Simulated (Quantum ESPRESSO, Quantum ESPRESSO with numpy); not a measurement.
## ZnH2 (invented, CdI2 type): |S| of holes against n = N_ionised, fitted and tested on a withheld row

System: ZnH2 (invented, CdI2 type), 1 Zn and 2 H in the cell, space group P-3m1. Cell as run: a = 2.739, b = 2.739, c = 4.262 Å, angles 90.0, 90.0, 120.0°, 3 atoms. From the study “What limits the mobility in ZnH2 (invented, CdI2 type)”.

Method: DFT PBEsol, scalar-relativistic, plane waves, GBRV ultrasoft pseudopotentials (Quantum ESPRESSO 7.5). Settings shared by all rows: cutoff 45 Ry, fixed occupations. The relaxation-time mobilities include in-scattering, computed again from the inputs after a first pass without it. The continuum model cannot tell whether a carrier traps itself on a few atoms, as holes do in many halides and oxides. Two models stand side by side: the polaron model dresses the carrier and counts polar modes alone, while the relaxation-time model keeps the bare mass and adds acoustic and impurity scattering, so their mobilities need not agree. Hellwarth's formula also reads low where kT is well under the phonon energy, by about 3kT/2ħω. These are closed-form models on parabolic, isotropic bands, good for trends.

Parabolic valleys; elastic rates added, polar scattering with in-scattering (Rode's ladder).

Computed values, one withheld:

| n = N_ionised (cm⁻³) | \|S\| of holes (μV/K) |
| --- | --- |
| 1.000e15 | ? |
| 1.000e16 | 946 |
| 1.000e17 | 752 |
| 1.000e18 | 565 |
| 1.000e19 | 378 |
| 1.000e20 | 176 |

Q: What |S| of holes should the row at n = N_ionised = 1.000e15 cm⁻³ hold? Fit a suitable law to the other rows.

**Law.** For a non-degenerate semiconductor the Seebeck coefficient moves by (k/e) ln 10 = 198 μV/K for each decade of carriers, a straight line in log10 n. Only rows with |S| over 200 μV/K (a picked bound, near the onset of degeneracy) and past any maximum of |S| are used. In symbols, S = c0 + c1 log10 n, with |S| of holes in μV/K.

**Fit.** Least squares on 4 rows: the means are 17.5 for log10 n and 660.25 for the value; the sums about the means are Sxx = 5 and Sxy = -945.5. So c1 = Sxy/Sxx = -189.1 and c0 = 660.25 − c1 × 17.5 = 3969.5.

| n = N_ionised (cm⁻³) | log10 n | computed | fit | computed − fit |
| --- | --- | --- | --- | --- |
| 1.000e16 | 16 | 946 | 943.9 | 2.1 |
| 1.000e17 | 17 | 752 | 754.8 | -2.8 |
| 1.000e18 | 18 | 565 | 565.7 | -0.7 |
| 1.000e19 | 19 | 378 | 376.6 | 1.4 |

The slope is -189 μV/K a decade, 95 % of the non-degenerate 198.

**Prediction.** At n = N_ionised = 1.000e15 cm⁻³, log10 n = 15, so the law predicts 1133.0 μV/K. The computed value is 1144 μV/K, 11.0 above the prediction (1.0 % of it). The row lies beyond the fitted rows, so this is an extrapolation. The miss is 5.7 times the rms residual of the fit, 1.9.

So the prediction fails: the law follows the fitted rows but not this one.

Wall times in the study that this comes from, which may hold more runs than are used here (PBEsol, ZnH2, 3 atoms, cutoff 45 Ry), on shared hosts:

| program | run | k-mesh | dense mesh | hardware | runs | wall time |
| --- | --- | --- | --- | --- | --- | --- |
| Quantum ESPRESSO's pw.x | SCF | 6×6×4 | – | 4 MPI ranks of Arm Neoverse V1 | 1 | 2.5 s |
| Quantum ESPRESSO's pw.x | cell relaxation | 9×9×6 | – | 4 MPI ranks of Arm Neoverse V1 | 1 | 91 s |
| Quantum ESPRESSO's pw.x | SCF | 9×9×6 | – | 4 MPI ranks of Arm Neoverse V1 | 1 | 4.8 s |
| Quantum ESPRESSO's pw.x | states at fixed density | 18×18×10 | 18×18×10 | 4 MPI ranks of Arm Neoverse V1 | 1 | 11 s |
| Quantum ESPRESSO's pw.x | bands at fixed density | – | – | 4 MPI ranks of Arm Neoverse V1 | 10 | 1 to 5 s each |
| Quantum ESPRESSO's pw.x | relaxation of atoms | 9×9×4 | – | 4 MPI ranks of Arm Neoverse V1 | 6 | 12 to 24 s each |
| Quantum ESPRESSO's ph.x | phonons by linear response | 9×9×6 | – | 4 MPI ranks of Arm Neoverse V1 | 1 | 1.8 min |
| Quantum ESPRESSO's dynmat.x | zone-centre modes, IR and Raman | 9×9×6 | – | 1 thread of Arm Neoverse V1 | 3 | 0.45 to 0.46 s each |

Each time is that of one step. Some steps read the files of earlier runs, which need not all be listed here.

[Hosts, paths, dates, database ids (printed as entryN), source tags and the programs' standing remarks are cut or masked in the printed files.]
